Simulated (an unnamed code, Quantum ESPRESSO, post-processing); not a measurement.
# Ir(100), 5 layers against a metal electrode, part 3 of 5

How does the Fermi level of Ir(100), 5 layers move as charge is added against a counter-electrode?

Quantum ESPRESSO 7.5; plane-wave DFT, PBE, GBRV ultrasoft pseudopotentials; geometry by the unnamed code with PAW datasets.

So far. Step 3 (Self-consistent run: charge -0.0221 e): Gauss's law asks for a slope of 180.95 q/A = -0.542 eV/Å in the gap; the run gives -0.540. Step 4 (SCF with pw.x: charge -0.0111 e): The electrode's potential over the Fermi level goes from 3.766 to 4.655 eV, the far face's from 5.527 to 5.524 eV.

**5. SCF with pw.x**

q2.in

```
&control
  prefix = 'q2'
  outdir = './out'
  pseudo_dir = './pseudo'
  calculation = 'scf'
  tprnfor = .true.
/
&system
  ibrav = 0
  nat = 5
  ntyp = 1
  ecutwfc = 40
  ecutrho = 200
  occupations = 'smearing'
  smearing = 'mv'
  degauss = 0.02
  assume_isolated = 'esm'
  esm_bc = 'bc3'
  tot_charge = 0.0
/
&electrons
  conv_thr = 1e-08
  mixing_beta = 0.4
  electron_maxstep = 120
  mixing_mode = 'local-TF'
  startingpot = 'file'
/
ATOMIC_SPECIES
  Ir  192.2170  ir_pbe_v1.2.uspp.F.UPF
CELL_PARAMETERS angstrom
  2.71529003980000 0.00000000000000 0.00000000000000
  0.00000000000000 2.71529003980000 0.00000000000000
  0.00000000000000 0.00000000000000 22.68000000000000
ATOMIC_POSITIONS crystal
  Ir  0.000000000000 0.000000000000 -0.058823098161
  Ir  0.500000000000 0.500000000000 0.025832986439
  Ir  0.000000000000 0.000000000000 0.110489071139
  Ir  0.500000000000 0.500000000000 0.198019801318
  Ir  -0.000000000000 0.000000000000 0.279281651953
K_POINTS automatic
  10 10 1 0 0 0
```

Launch:

```
> cp -r out/q1.save out/q2.save
> OMP_NUM_THREADS=1 mpirun -n 4 pw.x -nk 4 -in q2.in > q2.out
```

Log:

```text
[banner, memory and clock lines left out]
Program PWSCF v.7.5 starts
[...]
Message from routine setup:
[...]
number of electrons       =        75.00
     number of Kohn-Sham states=           46
     kinetic-energy cutoff     =      40.0000  Ry
     charge density cutoff     =     200.0000  Ry
[...]
number of k points=    21  Marzari-Vanderbilt smearing, width (Ry)=  0.0200
[...]
Dense  grid:    54101 G-vectors     FFT dimensions: (  24,  24, 200)
[...]
The initial density is read from file :
[...]
negative rho (up, down):  1.558E+00 0.000E+00
     Starting wfcs are   60 randomized atomic wfcs
[...]
negative rho (up, down):  1.560E+00 0.000E+00
[...]
estimated scf accuracy    <       4.36449863 Ry
[...]
negative rho (up, down):  1.559E+00 0.000E+00
[...]
estimated scf accuracy    <       0.51742340 Ry
[...]
negative rho (up, down):  1.559E+00 0.000E+00
[...]
estimated scf accuracy    <       0.00790647 Ry
[...]
negative rho (up, down):  1.558E+00 0.000E+00
[...]
estimated scf accuracy    <       0.00466382 Ry
[...]
negative rho (up, down):  1.558E+00 0.000E+00
[...]
estimated scf accuracy    <       0.00533743 Ry
[...]
negative rho (up, down):  1.557E+00 0.000E+00
[...]
estimated scf accuracy    <       0.00642367 Ry
[...]
negative rho (up, down):  1.557E+00 0.000E+00
[...]
estimated scf accuracy    <       0.00023707 Ry
[...]
negative rho (up, down):  1.557E+00 0.000E+00
[...]
estimated scf accuracy    <       0.00054522 Ry
[...]
negative rho (up, down):  1.558E+00 0.000E+00
[...]
estimated scf accuracy    <       0.00022355 Ry
[...]
negative rho (up, down):  1.558E+00 0.000E+00
[...]
estimated scf accuracy    <       0.00127440 Ry
[...]
negative rho (up, down):  1.558E+00 0.000E+00
[...]
estimated scf accuracy    <       0.00056341 Ry
[...]
negative rho (up, down):  1.558E+00 0.000E+00
[...]
estimated scf accuracy    <       0.00009936 Ry
[...]
negative rho (up, down):  1.558E+00 0.000E+00
[...]
estimated scf accuracy    <       0.00000516 Ry
[...]
negative rho (up, down):  1.558E+00 0.000E+00
[...]
estimated scf accuracy    <       0.00000908 Ry
[...]
negative rho (up, down):  1.558E+00 0.000E+00
[...]
estimated scf accuracy    <       0.00000933 Ry
[...]
negative rho (up, down):  1.558E+00 0.000E+00
[...]
estimated scf accuracy    <       0.00000653 Ry
[...]
negative rho (up, down):  1.558E+00 0.000E+00
[...]
estimated scf accuracy    <       0.00000731 Ry
[...]
negative rho (up, down):  1.558E+00 0.000E+00
[...]
estimated scf accuracy    <       0.00000093 Ry
[...]
negative rho (up, down):  1.558E+00 0.000E+00
[...]
estimated scf accuracy    <       0.00000022 Ry
[...]
negative rho (up, down):  1.558E+00 0.000E+00
[...]
estimated scf accuracy    <       0.00000012 Ry
[...]
negative rho (up, down):  1.558E+00 0.000E+00
[...]
estimated scf accuracy    <       0.00000064 Ry
[...]
negative rho (up, down):  1.558E+00 0.000E+00
[...]
estimated scf accuracy    <       0.00000009 Ry
[...]
negative rho (up, down):  1.558E+00 0.000E+00
[...]
estimated scf accuracy    <       0.00000001 Ry
[...]
negative rho (up, down):  1.558E+00 0.000E+00
[...]
the Fermi energy is    -5.5643 ev
!    total energy              =    -908.70320584 Ry
     estimated scf accuracy    <          2.3E-09 Ry
     smearing contrib. (-TS)   =       0.00204791 Ry
     internal energy E=F+TS    =    -908.70525376 Ry
[...]
one-electron contribution =  -73460.69732629 Ry
     hartree contribution      =   36718.26624008 Ry
     xc contribution           =    -251.78652373 Ry
     ewald contribution        =   36085.51235618 Ry
     convergence has been achieved in  24 iterations
     negative rho (up, down):  1.558E+00 0.000E+00
[...]
Total force =     0.050163     Total SCF correction =     0.000409
[...]
```

Numbers from this step:

```
Fermi energy                                                   : -5.564 eV
vacuum line at the lower end of the cell, over the Fermi level : 5.528 eV
slope of the potential above                                   : 0.001490 eV/Å
vacuum line at the upper end of the cell, over the Fermi level : 5.565 eV
```

The run needed 24 iterations to bring the estimated error under 1e-08 Ry.

The electrode's potential over the Fermi level goes from 4.655 to 5.565 eV, the far face's from 5.524 to 5.528 eV.

**6. Self-consistent run: charge 0.0111 e**

q3.in is the input of step 5 with these lines changed:

```diff
@@ -1,3 +1,3 @@
 &control
-  prefix = 'q2'
+  prefix = 'q3'
   outdir = './out'
@@ -18,3 +18,3 @@
   esm_bc = 'bc3'
-  tot_charge = 0.0
+  tot_charge = 0.0111
 /
```

Launch:

```
> cp -r out/q2.save out/q3.save
> OMP_NUM_THREADS=1 mpirun -n 4 pw.x -nk 4 -in q3.in > q3.out
```

Log:

```text
[banner, memory and clock lines left out]
Program PWSCF v.7.5 starts
[...]
Message from routine setup:
[...]
number of electrons       =        74.99
     number of Kohn-Sham states=           45
     kinetic-energy cutoff     =      40.0000  Ry
     charge density cutoff     =     200.0000  Ry
[...]
number of k points=    21  Marzari-Vanderbilt smearing, width (Ry)=  0.0200
[...]
Dense  grid:    54101 G-vectors     FFT dimensions: (  24,  24, 200)
[...]
The initial density is read from file :
[...]
negative rho (up, down):  1.558E+00 0.000E+00
     Starting wfcs are   60 randomized atomic wfcs
[...]
negative rho (up, down):  1.560E+00 0.000E+00
[...]
estimated scf accuracy    <       4.35610574 Ry
[...]
negative rho (up, down):  1.559E+00 0.000E+00
[...]
estimated scf accuracy    <       0.50681943 Ry
[...]
negative rho (up, down):  1.559E+00 0.000E+00
[...]
estimated scf accuracy    <       0.00924810 Ry
[...]
negative rho (up, down):  1.559E+00 0.000E+00
[...]
estimated scf accuracy    <       0.00498273 Ry
[...]
negative rho (up, down):  1.558E+00 0.000E+00
[...]
estimated scf accuracy    <       0.00569639 Ry
[...]
negative rho (up, down):  1.557E+00 0.000E+00
[...]
estimated scf accuracy    <       0.00622999 Ry
[...]
negative rho (up, down):  1.557E+00 0.000E+00
[...]
estimated scf accuracy    <       0.00221009 Ry
[...]
negative rho (up, down):  1.557E+00 0.000E+00
[...]
estimated scf accuracy    <       0.00054939 Ry
[...]
negative rho (up, down):  1.557E+00 0.000E+00
[...]
estimated scf accuracy    <       0.00095678 Ry
[...]
negative rho (up, down):  1.557E+00 0.000E+00
[...]
estimated scf accuracy    <       0.00072476 Ry
[...]
negative rho (up, down):  1.558E+00 0.000E+00
[...]
estimated scf accuracy    <       0.00083400 Ry
[...]
negative rho (up, down):  1.558E+00 0.000E+00
[...]
estimated scf accuracy    <       0.00022645 Ry
[...]
negative rho (up, down):  1.558E+00 0.000E+00
[...]
estimated scf accuracy    <       0.00014130 Ry
[...]
negative rho (up, down):  1.558E+00 0.000E+00
[...]
estimated scf accuracy    <       0.00007445 Ry
[...]
negative rho (up, down):  1.558E+00 0.000E+00
[...]
estimated scf accuracy    <       0.00000693 Ry
[...]
negative rho (up, down):  1.558E+00 0.000E+00
[...]
estimated scf accuracy    <       0.00000125 Ry
[...]
negative rho (up, down):  1.558E+00 0.000E+00
[...]
estimated scf accuracy    <       0.00000278 Ry
[...]
negative rho (up, down):  1.558E+00 0.000E+00
[...]
estimated scf accuracy    <       0.00000041 Ry
[...]
negative rho (up, down):  1.558E+00 0.000E+00
[...]
estimated scf accuracy    <       0.00000007 Ry
[...]
negative rho (up, down):  1.558E+00 0.000E+00
[...]
estimated scf accuracy    <       0.00000005 Ry
[...]
negative rho (up, down):  1.558E+00 0.000E+00
[...]
estimated scf accuracy    <       0.00000004 Ry
[...]
negative rho (up, down):  1.558E+00 0.000E+00
[...]
estimated scf accuracy    <       0.00000016 Ry
[...]
negative rho (up, down):  1.558E+00 0.000E+00
[...]
the Fermi energy is    -6.4855 ev
!    total energy              =    -908.69800432 Ry
     estimated scf accuracy    <          3.6E-09 Ry
     smearing contrib. (-TS)   =       0.00208607 Ry
     internal energy E=F+TS    =    -908.70009038 Ry
[...]
one-electron contribution =  -73455.63711912 Ry
     hartree contribution      =   36713.20623576 Ry
     xc contribution           =    -251.78156321 Ry
     ewald contribution        =   36085.51235618 Ry
     convergence has been achieved in  23 iterations
     negative rho (up, down):  1.558E+00 0.000E+00
[...]
Total force =     0.050309     Total SCF correction =     0.000572
[...]
```

Numbers from this step:

| Quantity | Value |
| --- | --- |
| Fermi energy | -6.486 eV |
| vacuum line at the lower end of the cell, over the Fermi level | 5.532 eV |
| slope of the potential above | 0.2738 eV/Å |
| vacuum line at the upper end of the cell, over the Fermi level | 6.486 eV |

The electrode's potential over the Fermi level goes from 5.565 to 6.486 eV, the far face's from 5.528 to 5.532 eV.

**7. Self-consistent run: charge 0.0221 e**

q4.in is the input of step 6 with these lines changed:

```diff
@@ -1,3 +1,3 @@
 &control
-  prefix = 'q3'
+  prefix = 'q4'
   outdir = './out'
@@ -18,3 +18,3 @@
   esm_bc = 'bc3'
-  tot_charge = 0.0111
+  tot_charge = 0.0221
 /
```

Launch:

```
> cp -r out/q3.save out/q4.save
> OMP_NUM_THREADS=1 mpirun -n 4 pw.x -nk 4 -in q4.in > q4.out
```

Log:

```text
[banner, memory and clock lines left out]
Program PWSCF v.7.5 starts
[...]
Message from routine setup:
[...]
number of electrons       =        74.98
     number of Kohn-Sham states=           45
     kinetic-energy cutoff     =      40.0000  Ry
     charge density cutoff     =     200.0000  Ry
[...]
number of k points=    21  Marzari-Vanderbilt smearing, width (Ry)=  0.0200
[...]
Dense  grid:    54101 G-vectors     FFT dimensions: (  24,  24, 200)
[...]
The initial density is read from file :
[...]
negative rho (up, down):  1.558E+00 0.000E+00
     Starting wfcs are   60 randomized atomic wfcs
[...]
negative rho (up, down):  1.560E+00 0.000E+00
[...]
estimated scf accuracy    <       4.25689959 Ry
[...]
negative rho (up, down):  1.559E+00 0.000E+00
[...]
estimated scf accuracy    <       0.56100416 Ry
[...]
negative rho (up, down):  1.559E+00 0.000E+00
[...]
estimated scf accuracy    <       0.00893751 Ry
[...]
negative rho (up, down):  1.558E+00 0.000E+00
[...]
estimated scf accuracy    <       0.00411985 Ry
[...]
negative rho (up, down):  1.558E+00 0.000E+00
[...]
estimated scf accuracy    <       0.00507864 Ry
[...]
negative rho (up, down):  1.557E+00 0.000E+00
[...]
estimated scf accuracy    <       0.00507891 Ry
[...]
negative rho (up, down):  1.557E+00 0.000E+00
[...]
estimated scf accuracy    <       0.00167873 Ry
[...]
negative rho (up, down):  1.557E+00 0.000E+00
[...]
estimated scf accuracy    <       0.00013932 Ry
[...]
negative rho (up, down):  1.557E+00 0.000E+00
[...]
estimated scf accuracy    <       0.00080221 Ry
[...]
negative rho (up, down):  1.558E+00 0.000E+00
[...]
estimated scf accuracy    <       0.00065264 Ry
[...]
negative rho (up, down):  1.558E+00 0.000E+00
[...]
estimated scf accuracy    <       0.00087975 Ry
[...]
negative rho (up, down):  1.558E+00 0.000E+00
[...]
estimated scf accuracy    <       0.00010688 Ry
[...]
negative rho (up, down):  1.558E+00 0.000E+00
[...]
estimated scf accuracy    <       0.00017735 Ry
[...]
negative rho (up, down):  1.558E+00 0.000E+00
[...]
estimated scf accuracy    <       0.00007016 Ry
[...]
negative rho (up, down):  1.558E+00 0.000E+00
[...]
estimated scf accuracy    <       0.00004852 Ry
[...]
negative rho (up, down):  1.558E+00 0.000E+00
[...]
estimated scf accuracy    <       0.00000480 Ry
[...]
negative rho (up, down):  1.558E+00 0.000E+00
[...]
estimated scf accuracy    <       0.00000084 Ry
[...]
negative rho (up, down):  1.558E+00 0.000E+00
[...]
estimated scf accuracy    <       0.00000065 Ry
[...]
negative rho (up, down):  1.558E+00 0.000E+00
[...]
estimated scf accuracy    <       0.00000083 Ry
[...]
negative rho (up, down):  1.558E+00 0.000E+00
[...]
estimated scf accuracy    <       0.00000121 Ry
[...]
negative rho (up, down):  1.558E+00 0.000E+00
[...]
estimated scf accuracy    <       0.00000015 Ry
[...]
negative rho (up, down):  1.558E+00 0.000E+00
[...]
estimated scf accuracy    <       0.00000020 Ry
[...]
negative rho (up, down):  1.558E+00 0.000E+00
[...]
estimated scf accuracy    <       0.00000014 Ry
[...]
negative rho (up, down):  1.558E+00 0.000E+00
[...]
estimated scf accuracy    <       0.00000014 Ry
[...]
negative rho (up, down):  1.558E+00 0.000E+00
[...]
estimated scf accuracy    <       0.00000009 Ry
[...]
negative rho (up, down):  1.558E+00 0.000E+00
[...]
estimated scf accuracy    <       0.00000008 Ry
[...]
negative rho (up, down):  1.558E+00 0.000E+00
[...]
estimated scf accuracy    <       0.00000003 Ry
[...]
negative rho (up, down):  1.558E+00 0.000E+00
[...]
the Fermi energy is    -7.4074 ev
!    total energy              =    -908.69218836 Ry
     estimated scf accuracy    <          1.4E-09 Ry
     smearing contrib. (-TS)   =       0.00212090 Ry
     internal energy E=F+TS    =    -908.69430926 Ry
[...]
one-electron contribution =  -73450.54132990 Ry
     hartree contribution      =   36708.11114126 Ry
     xc contribution           =    -251.77647680 Ry
     ewald contribution        =   36085.51235618 Ry
     convergence has been achieved in  28 iterations
     negative rho (up, down):  1.558E+00 0.000E+00
[...]
Total force =     0.050389     Total SCF correction =     0.000269
[...]
```

Read from the output:

| Item | Value |
| --- | --- |
| Fermi energy | -7.407 eV |
| vacuum line at the lower end of the cell, over the Fermi level | 5.529 eV |
| slope of the potential above | 0.5438 eV/Å |
| vacuum line at the upper end of the cell, over the Fermi level | 7.408 eV |

The electrode's potential over the Fermi level goes from 6.486 to 7.408 eV, the far face's from 5.532 to 5.529 eV.

**8. SCF with pw.x: charge 0.0442 e**

q5.in is the input of step 7 with these lines changed:

```diff
@@ -1,3 +1,3 @@
 &control
-  prefix = 'q4'
+  prefix = 'q5'
   outdir = './out'
@@ -18,3 +18,3 @@
   esm_bc = 'bc3'
-  tot_charge = 0.0221
+  tot_charge = 0.0442
 /
```

Launch:

```
> cp -r out/q4.save out/q5.save
> OMP_NUM_THREADS=1 mpirun -n 4 pw.x -nk 4 -in q5.in > q5.out
```

Log:

```text
[banner, memory and clock lines left out]
Program PWSCF v.7.5 starts
[...]
Message from routine setup:
[...]
number of electrons       =        74.96
     number of Kohn-Sham states=           45
     kinetic-energy cutoff     =      40.0000  Ry
     charge density cutoff     =     200.0000  Ry
[...]
number of k points=    21  Marzari-Vanderbilt smearing, width (Ry)=  0.0200
[...]
Dense  grid:    54101 G-vectors     FFT dimensions: (  24,  24, 200)
[...]
The initial density is read from file :
[...]
negative rho (up, down):  1.558E+00 0.000E+00
     Starting wfcs are   60 randomized atomic wfcs
[...]
negative rho (up, down):  1.563E+00 0.000E+00
[...]
estimated scf accuracy    <      17.38768409 Ry
[...]
negative rho (up, down):  1.562E+00 0.000E+00
[...]
estimated scf accuracy    <       1.95327850 Ry
[...]
negative rho (up, down):  1.561E+00 0.000E+00
[...]
estimated scf accuracy    <       0.02180683 Ry
[...]
negative rho (up, down):  1.560E+00 0.000E+00
[...]
estimated scf accuracy    <       0.01783258 Ry
[...]
negative rho (up, down):  1.558E+00 0.000E+00
[...]
estimated scf accuracy    <       0.02821468 Ry
[...]
negative rho (up, down):  1.558E+00 0.000E+00
[...]
estimated scf accuracy    <       0.04869391 Ry
[...]
negative rho (up, down):  1.557E+00 0.000E+00
[...]
estimated scf accuracy    <       0.02312691 Ry
[...]
negative rho (up, down):  1.557E+00 0.000E+00
[...]
estimated scf accuracy    <       0.00122260 Ry
[...]
negative rho (up, down):  1.558E+00 0.000E+00
[...]
estimated scf accuracy    <       0.00452035 Ry
[...]
negative rho (up, down):  1.558E+00 0.000E+00
[...]
estimated scf accuracy    <       0.00081664 Ry
[...]
negative rho (up, down):  1.557E+00 0.000E+00
[...]
estimated scf accuracy    <       0.00159177 Ry
[...]
negative rho (up, down):  1.558E+00 0.000E+00
[...]
estimated scf accuracy    <       0.00327075 Ry
[...]
negative rho (up, down):  1.558E+00 0.000E+00
[...]
estimated scf accuracy    <       0.00054727 Ry
[...]
negative rho (up, down):  1.558E+00 0.000E+00
[...]
estimated scf accuracy    <       0.00034781 Ry
[...]
negative rho (up, down):  1.558E+00 0.000E+00
[...]
estimated scf accuracy    <       0.00012781 Ry
[...]
negative rho (up, down):  1.558E+00 0.000E+00
[...]
estimated scf accuracy    <       0.00012062 Ry
[...]
negative rho (up, down):  1.558E+00 0.000E+00
[...]
estimated scf accuracy    <       0.00001885 Ry
[...]
negative rho (up, down):  1.558E+00 0.000E+00
[...]
estimated scf accuracy    <       0.00000908 Ry
[...]
negative rho (up, down):  1.558E+00 0.000E+00
[...]
estimated scf accuracy    <       0.00000986 Ry
[...]
negative rho (up, down):  1.558E+00 0.000E+00
[...]
estimated scf accuracy    <       0.00000422 Ry
[...]
negative rho (up, down):  1.558E+00 0.000E+00
[...]
estimated scf accuracy    <       0.00000268 Ry
[...]
negative rho (up, down):  1.558E+00 0.000E+00
[...]
estimated scf accuracy    <       0.00000100 Ry
[...]
negative rho (up, down):  1.558E+00 0.000E+00
[...]
estimated scf accuracy    <       0.00000036 Ry
[...]
negative rho (up, down):  1.558E+00 0.000E+00
[...]
estimated scf accuracy    <       0.00000042 Ry
[...]
negative rho (up, down):  1.558E+00 0.000E+00
[...]
estimated scf accuracy    <       0.00000028 Ry
[...]
negative rho (up, down):  1.558E+00 0.000E+00
[...]
estimated scf accuracy    <       0.00000011 Ry
[...]
negative rho (up, down):  1.558E+00 0.000E+00
[...]
the Fermi energy is    -9.2866 ev
!    total energy              =    -908.67839217 Ry
     estimated scf accuracy    <          8.2E-09 Ry
     smearing contrib. (-TS)   =       0.00218084 Ry
     internal energy E=F+TS    =    -908.68057302 Ry
[...]
one-electron contribution =  -73440.18362809 Ry
     hartree contribution      =   36697.75672723 Ry
     xc contribution           =    -251.76602834 Ry
     ewald contribution        =   36085.51235618 Ry
     convergence has been achieved in  27 iterations
     negative rho (up, down):  1.558E+00 0.000E+00
[...]
Total force =     0.050564     Total SCF correction =     0.000696
[...]
```

This step gave:

```
Fermi energy                                                   : -9.287 eV
vacuum line at the lower end of the cell, over the Fermi level : 5.532 eV
slope of the potential above                                   : 1.086 eV/Å
vacuum line at the upper end of the cell, over the Fermi level : 9.287 eV
```

The electrode's potential over the Fermi level goes from 7.408 to 9.287 eV, the far face's from 5.529 to 5.532 eV.

Gauss's law asks for a slope of 180.95 q/A = 1.085 eV/Å in the gap; the run gives 1.086.

Each curve counts from the Fermi level of its own run.

The potential energy (potential at -0.0221 e) oscillates, so the rows of the table below give means over windows of 1.93 Å about each position, cut where the curve ends. Its maxima inside the range that stand out by 2 % of the span (Å: eV): -0.3: -3.98, 1.6: -4.36, 3.5: -3.50, 5.4: -5.09, 8.6: 5.05. Its minima: -1.4: -22.4, 0.6: -23.0, 2.5: -23.0, 4.5: -23.0, 6.3: -22.5.

The runs together. Table of potential energy by z; means over each step:

| z (Å) | potential at -0.0221 e (eV) | potential at -0.0111 e (eV) | potential at 0 e (eV) | potential at 0.0111 e (eV) | potential at 0.0221 e (eV) | potential at 0.0442 e (eV) |
| --- | --- | --- | --- | --- | --- | --- |
| -10.38 | 5.53 | 5.52 | 5.53 | 5.53 | 5.53 | 5.53 |
| -8.45 | 5.53 | 5.52 | 5.53 | 5.53 | 5.53 | 5.53 |
| -6.52 | 5.52 | 5.52 | 5.53 | 5.53 | 5.53 | 5.53 |
| -4.59 | 5.50 | 5.49 | 5.50 | 5.50 | 5.50 | 5.50 |
| -2.66 | 0.453 | 0.452 | 0.457 | 0.461 | 0.459 | 0.462 |
| -0.73 | -13.7 | -13.7 | -13.7 | -13.7 | -13.7 | -13.7 |
| 1.20 | -14.2 | -14.2 | -14.2 | -14.2 | -14.2 | -14.2 |
| 3.13 | -13.5 | -13.5 | -13.5 | -13.5 | -13.5 | -13.5 |
| 5.06 | -14.9 | -14.9 | -14.9 | -14.9 | -14.9 | -14.9 |
| 6.99 | -8.52 | -8.51 | -8.51 | -8.50 | -8.50 | -8.48 |
| 8.92 | 4.87 | 5.13 | 5.40 | 5.68 | 5.96 | 6.55 |
| 10.85 | 4.19 | 4.87 | 5.56 | 6.27 | 6.98 | 8.44 |

**9. Potential against charge, and the capacitance**

This step gave:

| Item | Value |
| --- | --- |
| mean capacitance (straight-line fit) | 2.609 μF/cm² |
| effective gap ε₀/C | 3.394 Å |

The electrode's potential less the Fermi level by charge of the slab:

| charge of the slab (1e13 e/cm²) | electrode's potential less the Fermi level (eV) |
| --- | --- |
| -3.00 | 3.77 |
| -1.51 | 4.65 |
| 0.00 | 5.56 |
| 1.51 | 6.49 |
| 3.00 | 7.41 |
| 6.00 | 9.29 |

Differential capacitance against charge of the slab:

| charge of the slab (1e13 e/cm²) | differential capacitance (μF/cm²) |
| --- | --- |
| -2.25 | 2.69 |
| -0.75 | 2.65 |
| 0.75 | 2.62 |
| 2.25 | 2.59 |
| 4.50 | 2.56 |

[end of part 3 of 5]

[Logs are printed without paths, hosts, clocks, repeated set-up lines and the standing remarks that a program may print on its own settings, such as how far it seeks lower states.]

[Hosts, paths, dates, database ids (printed as entryN), source tags and the programs' standing remarks are cut or masked in the printed files.]

[Maps of the electrostatic potential energy from the unnamed code leave out the sawtooth potential of an applied field or a dipole correction, so their vacuum need not be flat; planar profiles and work functions include it.]
